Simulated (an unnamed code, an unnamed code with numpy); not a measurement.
## MgO: Seebeck coefficient, 600 K against p-type doping, fitted and tested on a withheld row

System: MgO, 1 Mg and 1 O in the cell, space group Fm-3m. Cell as run: a = 2.975, b = 2.975, c = 2.975 Å, angles 60.0, 60.0, 60.0°, 2 atoms. From the study “Carriers in MgO”.

Method: DFT r2SCAN, scalar-relativistic, plane waves, PAW; PAW set soft_1 (unnamed code). Settings shared by all rows: cutoff 600 eV. Semilocal functionals usually give gaps that are too small, and light masses that are too light along with them. Without spin–orbit coupling the valence top is threefold; the coupling would split off one band and change the heavy-hole masses.

Boltzmann transport in rigid bands with a constant relaxation time, without phonon drag. Mean of the diagonal.

Computed values, one withheld:

```csv
p-type doping (cm⁻³),"Seebeck coefficient, 600 K (μV/K)"
1.000e17,?
1.000e18,798.8
3.000e18,704.1
1.000e19,600.4
3.000e19,505.9
1.000e20,402.8
3.000e20,309.9
1.000e21,212.2
```

Choose a law, fit it, and give the withheld Seebeck coefficient, 600 K (p-type doping = 1.000e17 cm⁻³).

**Law.** For a non-degenerate semiconductor the Seebeck coefficient moves by (k/e) ln 10 = 198 μV/K for each decade of carriers, a straight line in log10 n. Only rows with |S| over 200 μV/K (a picked bound, near the onset of degeneracy) and past any maximum of |S| are used. In symbols, S = c0 + c1 log10 n, with Seebeck coefficient, 600 K in μV/K.

**Fit.** Least squares on 7 rows: the means are 19.4901 for log10 n and 504.871 for the value; the sums about the means are Sxx = 7.00091 and Sxy = -1373.02. So c1 = Sxy/Sxx = -196.121 and c0 = 504.871 − c1 × 19.4901 = 4327.29.

```csv
p-type doping (cm⁻³),log10 n,computed,fit,computed − fit
1.000e18,18,798.8,797.11,1.69
3.000e18,18.477,704.1,703.56,0.54
1.000e19,19,600.4,600.99,-0.59
3.000e19,19.477,505.9,507.44,-1.54
1.000e20,20,402.8,404.87,-2.07
3.000e20,20.477,309.9,311.32,-1.42
1.000e21,21,212.2,208.75,3.45
```

The slope is -196 μV/K a decade, 99 % of the non-degenerate 198.

**Prediction.** At p-type doping = 1.000e17 cm⁻³, log10 n = 17, so the law predicts 993.23 μV/K. The computed value is 997.2 μV/K, 3.97 above the prediction (0.4 % of it). The row lies beyond the fitted rows, so this is an extrapolation. The miss is 2.1 times the rms residual of the fit, 1.85.

Measured cost of this study's runs, whether or not they are used above (unnamed code, r2SCAN, MgO, 2 atoms, k-mesh 8×8×8, cutoff 600 eV), all on 4 threads of Intel Xeon at 2.50GHz (Skylake/Cascade Lake), shared host:

| run | dense mesh | runs | wall time |
| --- | --- | --- | --- |
| SCF | – | 1 | 3.3 s |
| cell relaxation | – | 2 | 4.5 to 8.3 s each |
| SCF, dense-mesh levels and bands, from a saved state | 18×18×18 | 1 | 4.4 s |
| SCF and states at listed k-points, from a saved state | – | 1 | 2.8 s |

Each time is that of one step. Some steps read the files of earlier runs, which need not all be listed here.

[Launcher and loader lines and one remark on files are left out of these logs.]

[Logs are printed without paths, hosts, clocks, repeated set-up lines and the standing remarks that a program may print on its own settings, such as how far it seeks lower states.]

[Hosts, paths, dates, database ids (printed as entryN), source tags and the programs' standing remarks are cut or masked in the printed files.]
